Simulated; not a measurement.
# Slab bands of bismuthene, 3 layers

Wanted: the bands of bismuthene, 3 layers, and its levels against the vacuum.

Method: plane-wave DFT, PBE-D3(BJ), built-in PAW, in the first sound run; inputs show where later runs differ.

## 1. The structure

The cell holds 6 atoms: 6 Bi. Its edges and angles: a = 4.340 Å, b = 4.340 Å, c = 29.220 Å, α = 90.0°, β = 90.0°, γ = 120.0°. Regions: layer 1: bismuthene, 2 atoms (2 Bi); layer 2: bismuthene, 2 atoms (2 Bi); layer 3: bismuthene, 2 atoms (2 Bi). Vacuum lies along c.

## 2. Relaxation

The structure is relaxed first, because levels and dipoles at a surface follow the positions of the outer atoms.

Contents of input.yaml:

```yaml
crystal:
  lattice:
    - [4.34, 0.0, 0.0]
    - [-2.17, 3.7585502524, 0.0]
    - [0.0, 0.0, 29.22]
  atoms:
    - { symbol: Bi, position: [0.6666666667, 0.3333333333, 0.3080082136] }
    - { symbol: Bi, position: [0.3333333333, 0.6666666667, 0.3675564682] }
    - { symbol: Bi, position: [0.0, 0.0, 0.4702258727] }
    - { symbol: Bi, position: [0.6666666667, 0.3333333333, 0.5297741273] }
    - { symbol: Bi, position: [0.3333333333, 0.6666666667, 0.6324435318] }
    - { symbol: Bi, position: [0.0, 0.0, 0.6919917864] }
kpoints:
  mp_grid: { grid: [12, 12, 1] }
hamiltonian:
  xc: pbe
  dispersion: d3bj
scf:
  occupations: { method: fermi_dirac, width: 0.1 }
  convergence: { dr2_threshold: 1.0e-08 }
efield:
  axis: 3
  dipole_correction: true
  ramp_position: 0.97
  ramp_width: 0.06
relax:
  f_tol: 0.01
  max_steps: 60
output:
  write_potential: true
  write_density: true
  volumetric_format: npy
```

Run with:

```sh
$ dft run input.yaml --threads 4 --pin off --max-ram 6144MiB --backend cpu --events-out ev --progress --plain --runs-dir out
```

Numbers of over 12 decimals in the logs are rounded to 6 here.

What it wrote:

```text
Engine: dft, aarch64-unknown-linux-gnu
Pseudopotentials: kind: paw
Pseudopotential: Bi, paw, valence charge 15, recommended cutoff 420 eV (normal), Bi.paw
Functional definition: PBE
  parameter kappa = 0.804
  parameter beta = 0.066725
  exchange = pbe_x(kappa = kappa, mu = beta*pi^2/3)
  correlation = pbe_c(beta = beta)
Crystal: 6 atoms, lattice volume = 476.640 Å³
Basis set: ecut = 420 eV, 9379 PW (Γ), exchange–correlation on 60×60×400 points (8 copies of the dense FFT grid, shifted against one another)
Bands: 54, of which v1, the nominal top of the filled ones, is band 45 counted from 1 (44 counted from 0)
Symmetry: 6 space group operations
k-points: 19 of 144 (time reversal used)
Non-local potential: Bi, projectors of the file, l = 0: 2, l = 1: 2, l = 2: 2, l = 3: 2
PAW form: soft (Blöchl's): semilocal exchange-correlation on the pseudo side does not see the compensation charge
PAW one-centre angular grid: Bi, 590 points (default); XC on 64 Gauss nodes
Initial density: superposition of atomic densities (neutral atoms: chi_scale 0, normalization atom), corrected by the library's trained network
Initial wavefunctions: pseudopotential atomic-orbital guess
Functional: x = pbe(κ = 0.804, μ = 0.219515), c = pbe(β = 0.066725)
SCF iter   1: F=—  HF=-74380.936886 eV  |F-HF|=—  |Δ(HF+E_count)|=         —  Δρ=1.10e-3  dr2=6.39e-2  ethr=1.77e-3  p=-0.000 e·Å  D=-1.58e-14 V/Å  ΔV_dip=0.00 eV  dr2_dipole=1.15e-8  V_vac-E_F(+/−)=4.00/4.00 eV  ⟨swp⟩=9.3  Hψ=4436  notcnv=0
efield: sawtooth ramp at fractional position 0.9700 (set: `efield.ramp_position`, or a place that a band, a saddle search or an elastic batch's reference lends), width 0.0600; the density the first Hamiltonian is built on has a dipole p = -0.000 e·Å; the dipole correction subtracts the counter field D = -1.58e-14 V/Å, which shifts the + side's vacuum level by +0.00 eV against the − side's; the planar-averaged density in the ramp window peaks in size at 1.2e-5 e/Å³
preconditioner: auto → LDOS  [metal: Δε(μ)=0.087 eV  Ē_g=7.704 eV  σ=0.100 eV  W_gap=0.21  n_scr=84 (ndim 8)  ℏωp=9.3 eV  f_vac=0.495  D(μ)=0.99/eV (n_scr^D=4)  β→1.0]
SCF iter   2: F=—  HF=-74380.954044 eV  |F-HF|=—  |Δ(HF+E_count)|=   1.72e-2  Δρ=1.69e-3  dr2=2.14e-1  ethr=7.10e-5  p=0.000 e·Å  D=1.72e-6 V/Å  ΔV_dip=-0.00 eV  dr2_dipole=6.28e-8  V_vac-E_F(+/−)=3.66/3.66 eV  ⟨swp⟩=2.7  Hψ=2165  notcnv=0
SCF iter   3: F=—  HF=-74380.937846 eV  |F-HF|=—  |Δ(HF+E_count)|=   1.62e-2  Δρ=5.41e-4  dr2=1.56e-2  ethr=7.10e-5  p=0.000 e·Å  D=1.76e-6 V/Å  ΔV_dip=-0.00 eV  dr2_dipole=4.88e-10  V_vac-E_F(+/−)=3.83/3.83 eV  ⟨swp⟩=3.0  Hψ=2072  notcnv=0
SCF iter   4: F=—  HF=-74380.936179 eV  |F-HF|=—  |Δ(HF+E_count)|=   1.67e-3  Δρ=9.68e-5  dr2=1.47e-4  ethr=1.74e-5  p=0.000 e·Å  D=1.49e-6 V/Å  ΔV_dip=-0.00 eV  dr2_dipole=1.70e-9  V_vac-E_F(+/−)=3.81/3.81 eV  ⟨swp⟩=1.8  Hψ=1092  notcnv=0
SCF iter   5: F=—  HF=-74380.936180 eV  |F-HF|=—  |Δ(HF+E_count)|=   1.18e-6  Δρ=2.14e-5  dr2=2.92e-6  ethr=1.63e-7  p=-0.000 e·Å  D=-1.19e-6 V/Å  ΔV_dip=0.00 eV  dr2_dipole=9.60e-10  V_vac-E_F(+/−)=3.80/3.80 eV  ⟨swp⟩=2.1  Hψ=1834  notcnv=0
SCF iter   6: F=—  HF=-74380.936292 eV  |F-HF|=—  |Δ(HF+E_count)|=   1.12e-4  Δρ=4.67e-6  dr2=9.19e-8  ethr=3.24e-9  p=0.000 e·Å  D=1.07e-6 V/Å  ΔV_dip=-0.00 eV  dr2_dipole=6.87e-10  V_vac-E_F(+/−)=3.80/3.80 eV  ⟨swp⟩=2.0  Hψ=1908  notcnv=0
SCF iter   7: F=—  HF=-74380.936292 eV  |F-HF|=—  |Δ(HF+E_count)|=   1.44e-7  Δρ=1.56e-6  dr2=2.29e-8  ethr=1.11e-11  p=-0.000 e·Å  D=-1.85e-6 V/Å  ΔV_dip=0.00 eV  dr2_dipole=1.53e-9  V_vac-E_F(+/−)=3.80/3.80 eV  ⟨swp⟩=10.3  Hψ=7906  notcnv=0
SCF iter   8: F=—  HF=-74380.936292 eV  |F-HF|=—  |Δ(HF+E_count)|=   1.27e-8  Δρ=5.83e-7  dr2=1.22e-8  ethr=1.11e-11  p=0.000 e·Å  D=1.95e-6 V/Å  ΔV_dip=-0.00 eV  dr2_dipole=1.36e-9  V_vac-E_F(+/−)=3.80/3.80 eV  ⟨swp⟩=9.2  Hψ=6808  notcnv=0
SCF iter   9: F=-74380.936292 eV  HF=-74380.936292 eV  |F-HF|=3.20e-10  |Δ(HF+E_count)|=  3.35e-10  Δρ=2.20e-7  dr2=1.00e-9  ethr=1.11e-11  p=-0.000 e·Å  D=-4.37e-7 V/Å  ΔV_dip=0.00 eV  dr2_dipole=4.22e-11  V_vac-E_F(+/−)=3.80/3.80 eV  ⟨swp⟩=8.9  Hψ=6005  notcnv=0
SCF 1 converged in 9 iterations: F = -74380.936292 eV  dr2 = 1.00e-9
  greatest PAW one-centre occupation: 0.987 electrons in one spin orbital (limit 2), on the Bi atom at site 2 (counted from 0), in its partial waves of l = 2
relax step   1: F+E_penalty+E_count = -74380.93629229 eV  Δ(F+E_penalty+E_count) = +0.000e0 eV  max|allowed force component| = 2.026e-1 eV/Å  Δτ_max = 0.0000 Å  (9 SCF iters, accepted)
Initial density: handed on by an earlier stage of this run
Initial wavefunctions: those handed on with the density
iter 1 solved again at ethr=8.46e-5 eV; its pass at ethr=3.10e-3 eV (dr2=7.61e-2 eV) is discarded
SCF iter   1: F=—  HF=-74381.015739 eV  |F-HF|=—  |Δ(HF+E_count)|=         —  Δρ=4.15e-3  dr2=7.78e-2  ethr=8.46e-5  p=-0.000 e·Å  D=-4.37e-7 V/Å  ΔV_dip=0.00 eV  dr2_dipole=9.96e-12  V_vac-E_F(+/−)=3.77/3.77 eV  ⟨swp⟩=1.4  Hψ=4214  notcnv=0
efield: sawtooth ramp at fractional position 0.9700 (set: `efield.ramp_position`, or a place that a band, a saddle search or an elastic batch's reference lends), width 0.0600; the density the first Hamiltonian is built on has a dipole p = -0.000 e·Å; the dipole correction subtracts the counter field D = -4.37e-7 V/Å, which shifts the + side's vacuum level by +0.00 eV against the − side's; the planar-averaged density in the ramp window peaks in size at 7.0e-7 e/Å³
preconditioner: auto → LDOS  [metal: Δε(μ)=0.057 eV  Ē_g=7.818 eV  σ=0.100 eV  W_gap=0.14  n_scr=84 (ndim 8)  ℏωp=9.3 eV  f_vac=0.510  D(μ)=1.01/eV (n_scr^D=4)  β→1.0]
SCF iter   2: F=—  HF=-74381.025290 eV  |F-HF|=—  |Δ(HF+E_count)|=   9.55e-3  Δρ=1.54e-3  dr2=1.32e-1  ethr=8.46e-5  p=0.000 e·Å  D=4.68e-7 V/Å  ΔV_dip=-0.00 eV  dr2_dipole=1.60e-11  V_vac-E_F(+/−)=3.68/3.68 eV  ⟨swp⟩=2.0  Hψ=1351  notcnv=0
SCF iter   3: F=—  HF=-74381.015859 eV  |F-HF|=—  |Δ(HF+E_count)|=   9.43e-3  Δρ=9.33e-4  dr2=4.04e-2  ethr=8.46e-5  p=-0.000 e·Å  D=-8.80e-8 V/Å  ΔV_dip=0.00 eV  dr2_dipole=7.74e-13  V_vac-E_F(+/−)=3.84/3.84 eV  ⟨swp⟩=2.0  Hψ=1318  notcnv=0
SCF iter   4: F=—  HF=-74381.012523 eV  |F-HF|=—  |Δ(HF+E_count)|=   3.34e-3  Δρ=2.84e-4  dr2=2.94e-3  ethr=4.48e-5  p=-0.000 e·Å  D=-1.71e-7 V/Å  ΔV_dip=0.00 eV  dr2_dipole=3.56e-11  V_vac-E_F(+/−)=3.81/3.81 eV  ⟨swp⟩=1.3  Hψ=1035  notcnv=0
[...]
SCF iter   4: F=—  HF=-74381.074442 eV  |F-HF|=—  |Δ(HF+E_count)|=   3.02e-3  Δρ=2.58e-4  dr2=2.39e-3  ethr=4.19e-5  p=-0.000 e·Å  D=-3.49e-7 V/Å  ΔV_dip=0.00 eV  dr2_dipole=8.39e-11  V_vac-E_F(+/−)=3.80/3.80 eV  ⟨swp⟩=1.3  Hψ=1038  notcnv=0
SCF iter   5: F=—  HF=-74381.074246 eV  |F-HF|=—  |Δ(HF+E_count)|=   1.96e-4  Δρ=4.86e-5  dr2=7.81e-5  ethr=2.66e-6  p=0.000 e·Å  D=5.34e-7 V/Å  ΔV_dip=-0.00 eV  dr2_dipole=5.96e-11  V_vac-E_F(+/−)=3.79/3.79 eV  ⟨swp⟩=1.7  Hψ=1078  notcnv=0
SCF iter   6: F=—  HF=-74381.074231 eV  |F-HF|=—  |Δ(HF+E_count)|=   1.47e-5  Δρ=1.03e-5  dr2=9.90e-7  ethr=8.68e-8  p=-0.000 e·Å  D=-7.37e-7 V/Å  ΔV_dip=0.00 eV  dr2_dipole=1.28e-10  V_vac-E_F(+/−)=3.79/3.79 eV  ⟨swp⟩=2.0  Hψ=1265  notcnv=0
SCF iter   7: F=—  HF=-74381.074299 eV  |F-HF|=—  |Δ(HF+E_count)|=   6.81e-5  Δρ=2.41e-6  dr2=5.04e-8  ethr=1.10e-9  p=0.000 e·Å  D=8.01e-7 V/Å  ΔV_dip=-0.00 eV  dr2_dipole=1.65e-10  V_vac-E_F(+/−)=3.79/3.79 eV  ⟨swp⟩=2.9  Hψ=1907  notcnv=0
SCF iter   8: F=—  HF=-74381.074299 eV  |F-HF|=—  |Δ(HF+E_count)|=   3.36e-8  Δρ=7.61e-7  dr2=1.36e-8  ethr=1.11e-11  p=-0.000 e·Å  D=-1.83e-6 V/Å  ΔV_dip=0.00 eV  dr2_dipole=9.00e-10  V_vac-E_F(+/−)=3.79/3.79 eV  ⟨swp⟩=10.1  Hψ=7646  notcnv=0
SCF iter   9: F=-74381.074299 eV  HF=-74381.074299 eV  |F-HF|=4.86e-9  |Δ(HF+E_count)|=  3.20e-10  Δρ=3.51e-7  dr2=5.22e-9  ethr=1.11e-11  p=0.000 e·Å  D=1.21e-6 V/Å  ΔV_dip=-0.00 eV  dr2_dipole=3.86e-10  V_vac-E_F(+/−)=3.79/3.79 eV  ⟨swp⟩=9.0  Hψ=6575  notcnv=0
SCF 3 converged in 9 iterations: F = -74381.074299 eV  dr2 = 5.22e-9
  greatest PAW one-centre occupation: 0.987 electrons in one spin orbital (limit 2), on the Bi atom at site 3 (counted from 0), in its partial waves of l = 2
relax step   3: F+E_penalty+E_count = -74381.07429935 eV  Δ(F+E_penalty+E_count) = -6.193e-2 eV  max|allowed force component| = 1.065e-1 eV/Å  Δτ_max = 0.1945 Å  (9 SCF iters, accepted)
[...]
relax step   4: F+E_penalty+E_count = -74381.09256923 eV  Δ(F+E_penalty+E_count) = -1.827e-2 eV  max|allowed force component| = 4.462e-2 eV/Å  Δτ_max = 0.1941 Å  (9 SCF iters, accepted)
SCF iter   1: F=—  HF=-74381.093706 eV  |F-HF|=—  |Δ(HF+E_count)|=         —  Δρ=8.15e-4  dr2=2.95e-3  ethr=3.24e-5  p=-0.000 e·Å  D=-1.02e-6 V/Å  ΔV_dip=0.00 eV  dr2_dipole=3.64e-10  V_vac-E_F(+/−)=3.80/3.80 eV  ⟨swp⟩=4.4  Hψ=2638  notcnv=0
efield: sawtooth ramp at fractional position 0.9700 (set: `efield.ramp_position`, or a place that a band, a saddle search or an elastic batch's reference lends), width 0.0600; the density the first Hamiltonian is built on has a dipole p = -0.000 e·Å; the dipole correction subtracts the counter field D = -1.02e-6 V/Å, which shifts the + side's vacuum level by +0.00 eV against the − side's; the planar-averaged density in the ramp window peaks in size at 2.0e-6 e/Å³
preconditioner: auto → LDOS  [metal: Δε(μ)=0.083 eV  Ē_g=19.416 eV  σ=0.100 eV  W_gap=0.20  n_scr=84 (ndim 8)  ℏωp=16.1 eV  f_vac=0.530  D(μ)=1.07/eV (n_scr^D=4)  β→1.0]
SCF iter   2: F=—  HF=-74381.094065 eV  |F-HF|=—  |Δ(HF+E_count)|=   3.59e-4  Δρ=2.84e-4  dr2=4.34e-3  ethr=3.27e-6  p=0.000 e·Å  D=2.98e-6 V/Å  ΔV_dip=-0.00 eV  dr2_dipole=2.15e-9  V_vac-E_F(+/−)=3.82/3.82 eV  ⟨swp⟩=2.5  Hψ=1689  notcnv=0
SCF iter   3: F=—  HF=-74381.093748 eV  |F-HF|=—  |Δ(HF+E_count)|=   3.17e-4  Δρ=1.68e-4  dr2=1.37e-3  ethr=3.27e-6  p=-0.000 e·Å  D=-1.96e-6 V/Å  ΔV_dip=0.00 eV  dr2_dipole=9.58e-10  V_vac-E_F(+/−)=3.79/3.79 eV  ⟨swp⟩=2.0  Hψ=1176  notcnv=0
SCF iter   4: F=—  HF=-74381.093640 eV  |F-HF|=—  |Δ(HF+E_count)|=   1.09e-4  Δρ=5.43e-5  dr2=9.64e-5  ethr=1.52e-6  p=-0.000 e·Å  D=-2.76e-7 V/Å  ΔV_dip=0.00 eV  dr2_dipole=1.85e-11  V_vac-E_F(+/−)=3.79/3.79 eV  ⟨swp⟩=1.1  Hψ=1027  notcnv=0
SCF iter   5: F=—  HF=-74381.093623 eV  |F-HF|=—  |Δ(HF+E_count)|=   1.63e-5  Δρ=1.06e-5  dr2=3.47e-6  ethr=1.07e-7  p=-0.000 e·Å  D=-2.69e-7 V/Å  ΔV_dip=0.00 eV  dr2_dipole=1.33e-11  V_vac-E_F(+/−)=3.79/3.79 eV  ⟨swp⟩=1.7  Hψ=1080  notcnv=0
SCF iter   6: F=—  HF=-74381.093704 eV  |F-HF|=—  |Δ(HF+E_count)|=   8.04e-5  Δρ=2.13e-6  dr2=2.97e-8  ethr=3.86e-9  p=0.000 e·Å  D=1.51e-7 V/Å  ΔV_dip=-0.00 eV  dr2_dipole=4.09e-12  V_vac-E_F(+/−)=3.79/3.79 eV  ⟨swp⟩=2.0  Hψ=1309  notcnv=0
SCF iter   7: F=-74381.093704 eV  HF=-74381.093704 eV  |F-HF|=7.86e-10  |Δ(HF+E_count)|=   2.00e-8  Δρ=4.75e-7  dr2=3.62e-9  ethr=1.11e-11  p=-0.000 e·Å  D=-3.25e-7 V/Å  ΔV_dip=0.00 eV  dr2_dipole=2.20e-11  V_vac-E_F(+/−)=3.79/3.79 eV  ⟨swp⟩=10.1  Hψ=7672  notcnv=0
SCF 5 converged in 7 iterations: F = -74381.093704 eV  dr2 = 3.62e-9
relax step   5: F+E_penalty+E_count = -74381.09370378 eV  Δ(F+E_penalty+E_count) = -1.135e-3 eV  max|allowed force component| = 4.167e-3 eV/Å  Δτ_max = 0.0389 Å  (7 SCF iters, accepted)
NSCF: frozen V_eff on 19 k-points
the band table was solved once a step of the walk had ended and its energy, with any forces and stress, was formed, with the checks that follow a solve (4693 applications of the Hamiltonian). They found nothing against the state; the energy, forces and stress were not computed again (output.eigenvalues in the input reference)
SCF converged after 7 iterations
Free energy (F): -74381.093704 eV
Harris-Foulkes:  -74381.093704 eV  (|F-HF|=7.86e-10)
Internal energy: -74381.056953 eV  (E = F + TS)
E sigma→0 (E₀):  -74381.075328 eV
Entropy (-TS):   -0.036751 eV (-6.125 meV/atom)
Fermi energy:    2.305346 eV
Dipole field:    D = 0.000004 V/Å  (p = 0.000010 e·Å, saw-weighted, corrected)
Work function:   Φ+ = 3.7921 eV   Φ− = 3.7923 eV
Levels:          The Fermi level and band energies are counted from a zero that moves with the ramp; work functions are not
--- Per-component energies (eV) ---
  E_band       = -1336.496400
  E_kinetic    = 1816.211890
  E_local      = -81672.784466  (includes V_loc(G=0)·N_el)
  E_nonlocal   = 3356.051298
  E_hartree    = 38872.248107
  E_xc         = -906.598141
  E_vxc        = -864.096618  (∫ρ·V_xc dr)
  E_paw        = -63979.368230  (= ΣΔE_a)
  E_vpaw       = -1716.384978  (= ΣTr[D̂ρ^β])
  E_aug_tail   = -0.002610  (compensation charges beyond the density's cutoff)
  E_efield     = 0.000000  (sawtooth field / dipole correction)
  E_vefield    = 0.000000  (∫n·V_field dr)
  E_ewald      = 28135.416985
  E_disp       = -2.231785  (pairwise vdW)
  E_smearing   = -0.036751  (= −TS)
  E_closure    = -0.000000  (closes the sum)
  Σ components = -74381.093704   (vs F -74381.093704, Δ=0.00e0)
--- Forces (eV/Å), atoms counted from 1 ---
  atom   1  Bi     0.00000000    -0.00000000     0.00086645
  atom   2  Bi     0.00000000     0.00000000     0.00255613
  atom   3  Bi     0.00000000    -0.00000000     0.00416493
  atom   4  Bi     0.00000000     0.00000000    -0.00416749
  atom   5  Bi     0.00000000    -0.00000000    -0.00256686
  atom   6  Bi     0.00000000     0.00000000    -0.00085468
  max |Σ_I F_I| component: 1.53e-6 eV/Å
--- Band table (eV; the first three rows and the last of 19) ---
  k-point 0: bands = [... 41 lower, 1.7125, 1.8975, 1.9087, 1.9087, 2.1236, 3.6475, 3.6475, 3.7474, ... 5 higher]
  k-point 1: bands = [... 41 lower, 1.5624, 1.7715, 1.8385, 2.3498, 2.7370, 3.3299, 3.6516, 3.7610, ... 5 higher]
  k-point 2: bands = [... 41 lower, 1.2143, 1.3584, 1.6018, 1.9528, 2.7723, 3.5616, 3.8061, 3.9398, ... 5 higher]
  k-point 18: bands = [... 41 lower, -0.6063, 0.3294, 0.3294, 0.3851, 3.1076, 3.1076, 3.2299, 4.7958, ... 5 higher]
--- Relaxed structure (5 steps of the walk, 5 accepted, 0 SCFs on fresh bases) ---
  F+E_penalty+E_count = -74381.09370378 eV   max|allowed force component| = 4.167e-3 eV/Å
  atoms:
    - { symbol: Bi, position: [0.666667, 0.333333, 0.325822] }
    - { symbol: Bi, position: [0.333333, 0.666667, 0.384644] }
    - { symbol: Bi, position: [0, 0, 0.470762] }
    - { symbol: Bi, position: [0.666667, 0.333333, 0.529238] }
    - { symbol: Bi, position: [0.333333, 0.666667, 0.615356] }
    - { symbol: Bi, position: [0, 0, 0.674178] }
```

Elapsed: 76 s, on 4 threads of Arm Neoverse V2, shared host; peak memory 1 GiB.

The steps of the relaxation:

| step | energy less that of the first step (eV) | largest force component (eV/Å) |
| --- | --- | --- |
| 1 | 0.0000 | 0.2026 |
| 2 | -0.0761 | 0.2253 |
| 3 | -0.1380 | 0.1065 |
| 4 | -0.1563 | 0.0446 |
| 5 | -0.1574 | 0.0042 |

The run keeps the 6 symmetry operations that it works with, so distortions that break them were not tested.

The atoms that moved most (Å):

| atom | dx | dy | dz | length |
| --- | --- | --- | --- | --- |
| Bi6 | 0.000 | 0.000 | -0.521 | 0.521 |
| Bi1 | 0.000 | 0.000 | 0.521 | 0.521 |
| Bi5 | 0.000 | 0.000 | -0.499 | 0.499 |
| Bi2 | 0.000 | 0.000 | 0.499 | 0.499 |
| Bi3 | 0.000 | 0.000 | 0.016 | 0.016 |
| Bi4 | 0.000 | 0.000 | -0.016 | 0.016 |

The relaxed structure:

```xyz
6
Lattice="4.3400 0.0000 0.0000 -2.1700 3.7586 0.0000 0.0000 0.0000 29.2200" Properties=species:S:1:pos:R:3
Bi    2.1700    1.2529    9.5205
Bi    0.0000    2.5057   11.2393
Bi    0.0000    0.0000   13.7557
Bi    2.1700    1.2529   15.4643
Bi    0.0000    2.5057   17.9807
Bi    0.0000    0.0000   19.6995
```

This step gave:

```yaml
energy_at_zero_smearing: -74381.0753 eV
work_function_upper_face: 3.792 eV
```

The relaxation took 5 steps and lowered the energy by 0.16 eV; the largest force on the free atoms ends at 0.0042 eV/Å.

The work function of the upper face is 3.79 eV.

(Part 1 of 3 ends here.)

[Logs are printed without paths, hosts, clocks, repeated set-up lines and the standing remarks that a program may print on its own settings, such as how far it seeks lower states.]

[Hosts, paths, dates, database ids (printed as entryN), source tags and the programs' standing remarks are cut or masked in the printed files.]

[Maps of the electrostatic potential energy from the program leave out the sawtooth potential of an applied field or a dipole correction, so their vacuum need not be flat; planar profiles and work functions include it.]
